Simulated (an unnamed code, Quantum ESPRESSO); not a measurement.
# 1T-NiTe2, 1 layer in a field-effect set-up, part 2 of 7

Aim: where the induced charge goes and how the bands change when 1T-NiTe2, 1 layer is doped by a gate.

Quantum ESPRESSO 7.5; plane-wave DFT, PBE, GBRV ultrasoft pseudopotentials; geometry by the unnamed code with PAW datasets.

So far: The starting structure; Geometry from the unnamed code.

## Step 3: SCF with pw.x: neutral sheet, no gate

The neutral sheet is the reference for densities and bands.

Level of this step: plane-wave DFT, PBE, GBRV ultrasoft pseudopotentials (Quantum ESPRESSO 7.5).

Input file g0.in:

```
&control
  prefix = 'g0'
  outdir = './out'
  pseudo_dir = './pseudo'
  calculation = 'scf'
  tprnfor = .true.
  tefield = .true.
  dipfield = .true.
/
&system
  ibrav = 0
  nat = 3
  ntyp = 2
  ecutwfc = 40
  ecutrho = 200
  occupations = 'smearing'
  smearing = 'fd'
  degauss = 0.004
  edir = 3
  emaxpos = 0.224696
  eopreg = 0.01
  eamp = 0.0
  nbnd = 21
/
&electrons
  conv_thr = 1e-07
  mixing_beta = 0.4
  electron_maxstep = 120
  mixing_mode = 'local-TF'
/
ATOMIC_SPECIES
  Te  127.6000  te_pbe_v1.uspp.F.UPF
  Ni  58.6934  ni_pbe_v1.4.uspp.F.UPF
CELL_PARAMETERS angstrom
  3.78741583233186 0.00000000000000 0.00000000000000
  -1.89370791616593 3.27999832549477 0.00000000000000
  0.00000000000000 0.00000000000000 24.50396166100000
ATOMIC_POSITIONS crystal
  Te  0.666666666667 0.333333333333 0.444446763712
  Ni  -0.000000000000 0.000000000000 0.499999998952
  Te  0.333333333333 0.666666666667 0.555553237336
K_POINTS automatic
  12 12 1 0 0 0
```

Started as:

```console
OMP_NUM_THREADS=1 mpirun -n 4 pw.x -nk 4 -in g0.in > g0.out
```

Output:

```text
Program PWSCF v.7.5 starts
[citation notice left out]

     Parallel version (MPI & OpenMP), running on       4 processor cores
     Number of MPI processes:                 4
     Threads/MPI process:                     1

     MPI processes distributed on     1 nodes
[...]
Current dimensions of program PWSCF are:
     Max number of different atomic species (ntypx) = 10
     Max number of k-points (npk) =  40000
     Max angular momentum in pseudopotentials (lmaxx) =  4
     Presently no symmetry can be used with electric field

     K-points division:     npool     =       4
     Subspace diagonalization in iterative solution of the eigenvalue problem:
     a serial algorithm will be used

     G-vector sticks info
     --------------------
     sticks:   dense  smooth     PW     G-vecs:    dense   smooth      PW
     Sum         703     559    187                98003    70273   12977

     Using Slab Decomposition

     bravais-lattice index     =            0
     lattice parameter (alat)  =       7.1572  a.u.
     unit-cell volume          =    2054.2321 (a.u.)^3
     number of atoms/cell      =            3
     number of atomic types    =            2
     number of electrons       =        30.00
     number of Kohn-Sham states=           21
     kinetic-energy cutoff     =      40.0000  Ry
     charge density cutoff     =     200.0000  Ry
     scf convergence threshold =      1.0E-07
     mixing beta               =       0.4000
     number of iterations used =            8  local-TF  mixing
     Exchange-correlation=  SLA  PW   PBX  PBC
                           (   1   4   3   4   0   0   0)

     celldm(1)=   7.157179  celldm(2)=   0.000000  celldm(3)=   0.000000
     celldm(4)=   0.000000  celldm(5)=   0.000000  celldm(6)=   0.000000

     crystal axes: (cart. coord. in units of alat)
               a(1) = (   1.000000   0.000000   0.000000 )
               a(2) = (  -0.500000   0.866025   0.000000 )
               a(3) = (   0.000000   0.000000   6.469837 )

     reciprocal axes: (cart. coord. in units 2 pi/alat)
               b(1) = (  1.000000  0.577350 -0.000000 )
               b(2) = (  0.000000  1.154701  0.000000 )
               b(3) = (  0.000000 -0.000000  0.154563 )

     PseudoPot. # 1 for Te read from file:
     ./pseudo/te_pbe_v1.uspp.F.UPF
     Pseudo is Ultrasoft + core correction, Zval =  6.0
     Generated by new atomic code, or converted to UPF format
     Using radial grid of  891 points,  5 beta functions with:
                l(1) =   0
                l(2) =   0
                l(3) =   1
                l(4) =   1
                l(5) =   2
     Q(r) pseudized with  6 coefficients,  rinner =    1.800   1.800   1.800
                                                       1.800   1.800

     PseudoPot. # 2 for Ni read from file:
     ./pseudo/ni_pbe_v1.4.uspp.F.UPF
     Pseudo is Ultrasoft + core correction, Zval = 18.0
     Generated by new atomic code, or converted to UPF format
     Using radial grid of  865 points,  6 beta functions with:
                l(1) =   0
                l(2) =   0
                l(3) =   1
                l(4) =   1
                l(5) =   2
                l(6) =   2
     Q(r) pseudized with 10 coefficients,  rinner =    0.980   0.980   0.980
                                                       0.980   0.980

     atomic species   valence    mass     pseudopotential
     Te                6.00   127.60000     Te( 1.00)
     Ni               18.00    58.69340     Ni( 1.00)

     No symmetry found

   Cartesian axes

     site n.     atom                  positions (alat units)
         1        Te     tau(   1) = (   0.5000000   0.2886751   2.8754979  )
         2        Ni     tau(   2) = (   0.0000000   0.0000000   3.2349183  )
         3        Te     tau(   3) = (  -0.0000000   0.5773503   3.5943387  )

     number of k points=    74  Fermi-Dirac smearing, width (Ry)=  0.0040
                       cart. coord. in units 2pi/alat
        k(    1) = (   0.0000000   0.0000000   0.0000000), wk =   0.0138889
        k(    2) = (   0.0000000   0.0962250   0.0000000), wk =   0.0277778
        k(    3) = (   0.0000000   0.1924501   0.0000000), wk =   0.0277778
        k(    4) = (   0.0000000   0.2886751   0.0000000), wk =   0.0277778
        k(    5) = (   0.0000000   0.3849002   0.0000000), wk =   0.0277778
        k(    6) = (   0.0000000   0.4811252   0.0000000), wk =   0.0277778
        k(    7) = (   0.0000000  -0.5773503   0.0000000), wk =   0.0138889
        k(    8) = (   0.0833333   0.0481125   0.0000000), wk =   0.0277778
        k(    9) = (   0.0833333   0.1443376   0.0000000), wk =   0.0277778
        k(   10) = (   0.0833333   0.2405626   0.0000000), wk =   0.0277778
[...]
k(   74) = (  -0.5000000  -0.8660254   0.0000000), wk =   0.0138889

     Dense  grid:    98003 G-vectors     FFT dimensions: (  36,  36, 216)

     Smooth grid:    70273 G-vectors     FFT dimensions: (  30,  30, 192)

     Check: negative core charge=   -0.000002

     Initial potential from superposition of free atoms

     starting charge      27.9996, renormalised to      30.0000

     negative rho (up, down):  1.421E-03 0.000E+00

     Adding external electric field

     Computed dipole along edir(3) :
        Dipole               -0.0000 Ry au,         -0.0000 Debye
        Dipole field         -0.0000 Ry au,

        Potential amp.        0.0000 Ry
        Total length         45.8427 bohr

     Starting wfcs are   21 randomized atomic wfcs

     Self-consistent Calculation

     iteration #  1     ecut=    40.00 Ry     beta= 0.40
     Davidson diagonalization with overlap
     ethr =  1.00E-02,  avg # of iterations =  7.3

     negative rho (up, down):  3.394E-02 0.000E+00

     Adding external electric field

     Computed dipole along edir(3) :
        Dipole                0.6310 Ry au,          1.6040 Debye
        Dipole field          0.0039 Ry au,

        Potential amp.       -0.3539 Ry
        Total length         45.8427 bohr

     total energy              =    -391.22436497 Ry
     estimated scf accuracy    <      48.05274580 Ry

     iteration #  2     ecut=    40.00 Ry     beta= 0.40
[...]
negative rho (up, down):  2.512E-02 0.000E+00

[...]
estimated scf accuracy    <       0.00023202 Ry

     iteration # 13     ecut=    40.00 Ry     beta= 0.40
[...]
negative rho (up, down):  2.836E-03 0.000E+00

[...]
Dipole               -0.0473 Ry au,         -0.1202 Debye
[...]
total energy              =    -396.30009915 Ry
     estimated scf accuracy    <       0.00025648 Ry

     iteration # 14     ecut=    40.00 Ry     beta= 0.40
[...]
negative rho (up, down):  3.036E-03 0.000E+00

[...]
Dipole               -0.0341 Ry au,         -0.0867 Debye
[...]
total energy              =    -396.30005305 Ry
     estimated scf accuracy    <       0.00025553 Ry

     iteration # 15     ecut=    40.00 Ry     beta= 0.40
[...]
negative rho (up, down):  2.364E-03 0.000E+00

[...]
Dipole               -0.0082 Ry au,         -0.0208 Debye
[...]
total energy              =    -396.30004885 Ry
     estimated scf accuracy    <       0.00015430 Ry

     iteration # 16     ecut=    40.00 Ry     beta= 0.40
[...]
negative rho (up, down):  2.209E-03 0.000E+00

[...]
Dipole               -0.0075 Ry au,         -0.0192 Debye
[...]
total energy              =    -396.30007324 Ry
     estimated scf accuracy    <       0.00006809 Ry

     iteration # 17     ecut=    40.00 Ry     beta= 0.40
[...]
negative rho (up, down):  1.453E-03 0.000E+00

[...]
Dipole               -0.0080 Ry au,         -0.0202 Debye
[...]
total energy              =    -396.30006334 Ry
     estimated scf accuracy    <       0.00005062 Ry

     iteration # 18     ecut=    40.00 Ry     beta= 0.40
[...]
negative rho (up, down):  1.225E-03 0.000E+00

[...]
Dipole               -0.0051 Ry au,         -0.0129 Debye
[...]
total energy              =    -396.30006612 Ry
     estimated scf accuracy    <       0.00000553 Ry

     iteration # 19     ecut=    40.00 Ry     beta= 0.40
[...]
negative rho (up, down):  1.214E-03 0.000E+00

[...]
Dipole               -0.0049 Ry au,         -0.0124 Debye
[...]
total energy              =    -396.30006663 Ry
     estimated scf accuracy    <       0.00000933 Ry

     iteration # 20     ecut=    40.00 Ry     beta= 0.40
[...]
negative rho (up, down):  1.273E-03 0.000E+00

[...]
Dipole               -0.0028 Ry au,         -0.0070 Debye
[...]
total energy              =    -396.30006542 Ry
     estimated scf accuracy    <       0.00000796 Ry

     iteration # 21     ecut=    40.00 Ry     beta= 0.40
[...]
negative rho (up, down):  1.285E-03 0.000E+00

[...]
Dipole               -0.0004 Ry au,         -0.0010 Debye
[...]
total energy              =    -396.30006597 Ry
     estimated scf accuracy    <       0.00000168 Ry

     iteration # 22     ecut=    40.00 Ry     beta= 0.40
[...]
negative rho (up, down):  1.273E-03 0.000E+00

[...]
Dipole               -0.0007 Ry au,         -0.0019 Debye
[...]
total energy              =    -396.30006615 Ry
     estimated scf accuracy    <       0.00000017 Ry

     iteration # 23     ecut=    40.00 Ry     beta= 0.40
[...]
negative rho (up, down):  1.274E-03 0.000E+00

[...]
Dipole               -0.0012 Ry au,         -0.0030 Debye
[...]
End of self-consistent calculation

          k = 0.0000 0.0000 0.0000 (  8739 PWs)   bands (ev):

  -105.1300 -65.5322 -65.5322 -65.5303 -14.6431 -12.6818  -6.1472  -4.9194
    -4.9193  -3.7025  -3.7025  -3.0870  -2.1136  -0.9405  -0.9405   0.2317
     0.2317   2.3473   2.6023   2.8788   3.1803

          k = 0.0000 0.0962 0.0000 (  8779 PWs)   bands (ev):

  -105.1300 -65.5324 -65.5323 -65.5302 -14.5634 -12.6383  -6.0763  -5.0306
    -4.8999  -3.7566  -3.7316  -3.1377  -2.0053  -1.4590  -1.1374  -0.1959
     0.2237   2.4662   2.7139   2.9867   3.5220

          k = 0.0000 0.1925 0.0000 (  8791 PWs)   bands (ev):

  -105.1300 -65.5326 -65.5324 -65.5302 -14.3296 -12.5186  -5.8782  -5.3251
    -4.8449  -4.0296  -3.8028  -3.3068  -2.3332  -1.7334  -1.5987  -0.9875
     0.1767   2.7540   2.9512   3.2577   3.4878

          k = 0.0000 0.2887 0.0000 (  8760 PWs)   bands (ev):

  -105.1300 -65.5329 -65.5325 -65.5302 -13.9595 -12.3582  -5.8146  -5.5962
    -4.7702  -4.6461  -3.8711  -3.4666  -2.8116  -2.1408  -2.0668  -1.1131
     0.0987   2.6776   3.2031   3.3312   3.7779

          k = 0.0000 0.3849 0.0000 (  8790 PWs)   bands (ev):

  -105.1300 -65.5332 -65.5326 -65.5301 -13.4919 -12.2257  -6.4686  -5.6433
    -4.8283  -4.7066  -3.8698  -3.5510  -3.1970  -2.6625  -2.6003  -0.8009
     0.0232   2.1230   3.3895   3.9075   4.3340

          k = 0.0000 0.4811 0.0000 (  8792 PWs)   bands (ev):

  -105.1300 -65.5334 -65.5326 -65.5301 -13.0069 -12.2145  -7.0855  -5.8832
    -4.6788  -4.6041  -3.7423  -3.5779  -3.4360  -3.1177  -2.9710  -0.6151
    -0.0279   1.7759   3.6347   3.9255   4.7538

[...]
the Fermi energy is    -1.3249 ev

!    total energy              =    -396.30006613 Ry
     estimated scf accuracy    <       0.00000005 Ry
     smearing contrib. (-TS)   =      -0.00099193 Ry
     internal energy E=F+TS    =    -396.29907420 Ry

     The total energy is F=E-TS. E is the sum of the following terms:
     one-electron contribution =   -1752.49650074 Ry
     hartree contribution      =     877.07950893 Ry
     xc contribution           =     -64.43436514 Ry
     ewald contribution        =     543.55228274 Ry
     electric field correction =       0.00000001 Ry

     convergence has been achieved in  23 iterations

     negative rho (up, down):  1.274E-03 0.000E+00

     Forces acting on atoms (cartesian axes, Ry/au):

     atom    1 type  1   force =     0.00000070    0.00000074   -0.00592795
     atom    2 type  2   force =    -0.00000177   -0.00000121   -0.00042180
     atom    3 type  1   force =     0.00000107    0.00000047    0.00634975

     Total force =     0.008697     Total SCF correction =     0.001420
     SCF correction compared to forces is large: reduce conv_thr to get better values

[...]
=------------------------------------------------------------------------------=
   JOB DONE.
=------------------------------------------------------------------------------=
```

Numbers from this step:

| Item | Value |
| --- | --- |
| free energy | -5391.9371 eV |
| energy at zero smearing | -5391.9303 eV |
| Fermi energy | -1.325 eV |
| dipole along the normal | -6.25e-4 e·Å |
| valence top, on the run's zero | -0.9405 eV |
| conduction bottom, on the run's zero | -1.392 eV |

By band count these two levels touch or overlap: there is no gap, and they are no band edges.

The run needed 23 iterations to bring the estimated error under 1e-07 Ry.

## Step 4: Density by pp.x

The density shows how far the electrons spill into the vacuum.

Input file g0.rho.in:

```
&inputpp
  prefix = 'g0'
  outdir = './out'
  filplot = 'g0.rho.dat'
  plot_num = 0
/
```

Started as:

```console
OMP_NUM_THREADS=1 mpirun -n 4 pp.x -in g0.rho.in > g0.rho.out
```

Output:

```text
[banner, memory and clock lines left out]
Program POST-PROC v.7.5 starts

          URL

     ./out/g0.save/

     IMPORTANT: XC functional enforced from input :
     Exchange-correlation= PBE
                           (   1   4   3   4   0   0   0)
     Any further DFT definition will be discarded
     Please, verify this is what you really want

     Check: negative core charge=   -0.000002

     negative rho (up, down):  1.274E-03 0.000E+00

     Adding external electric field

     Computed dipole along edir(3) :
        Dipole               -0.0012 Ry au,         -0.0030 Debye
        Dipole field         -0.0000 Ry au,

        Potential amp.        0.0007 Ry
        Total length         45.8427 bohr

     Calling punch_plot, plot_num =   0
     Writing data to file  g0.rho.dat
     Message from routine chdens:
     namelist plot not found or invalid, exiting
```

Numbers from this step:

* electrons by integration: 30.00 e

Mean over planes. The valence density, planar mean by z:

| z (Å) | valence density, planar mean (e/Å³) |
| --- | --- |
| 7 | 7.6e-5 |
| 8 | 9.6e-4 |
| 9 | 0.0135 |
| 10 | 0.147 |
| 11 | 0.248 |
| 12 | 1.40 |
| 13 | 0.341 |
| 14 | 0.212 |
| 15 | 0.0506 |
| 16 | 0.00354 |
| 17 | 2.7e-4 |
| 18 | 2.3e-5 |

Valence density in the ca plane at fractional y = 0.000, with atoms of Ni within 0.2 Å of it. It is the smooth field of the valence electrons, not physical close to the nuclei.

Ten steps, logarithmic in the rise over the least value, from '0' (0 e/Å³) to '9' (37 e/Å³), each cell a mean:
```
00000000000000000000013797210000000000000000
00000000000000000000011343110000000000000000
00000000000000000000111111110000000000000000
00000000000000000001111101111100000000000000
00000000000000000001111000111100000000000000
00000000000000000001111000111100000000000000
00000000000000000000111111111000000000000000
00000000000000000000011222110000000000000000
00000000000000000000012675210000000000000000
00000000000000000000014898310000000000000000
```
Columns run along c (16.0 Å, from fractional 0.15 to 0.80 of the cell), rows up along a (3.8 Å). Atoms in or near the plane, at fractional coordinates: Ni at (0.50, 0.00).

## Step 5: Electrostatic potential

The neutral sheet's potential is written as the reference.

Input file g0.pot.in:

```
&inputpp
  prefix = 'g0'
  outdir = './out'
  filplot = 'g0.pot.dat'
  plot_num = 11
/
```

Started as:

```console
OMP_NUM_THREADS=1 mpirun -n 4 pp.x -in g0.pot.in > g0.pot.out
```

(Part 2 of 7 ends here.)

[Logs are printed without paths, hosts, clocks, repeated set-up lines and the standing remarks that a program may print on its own settings, such as how far it seeks lower states.]

[Hosts, paths, dates, database ids (printed as entryN), source tags and the programs' standing remarks are cut or masked in the printed files.]

[Maps of the electrostatic potential energy from the unnamed code leave out the sawtooth potential of an applied field or a dipole correction, so their vacuum need not be flat; planar profiles and work functions include it.]
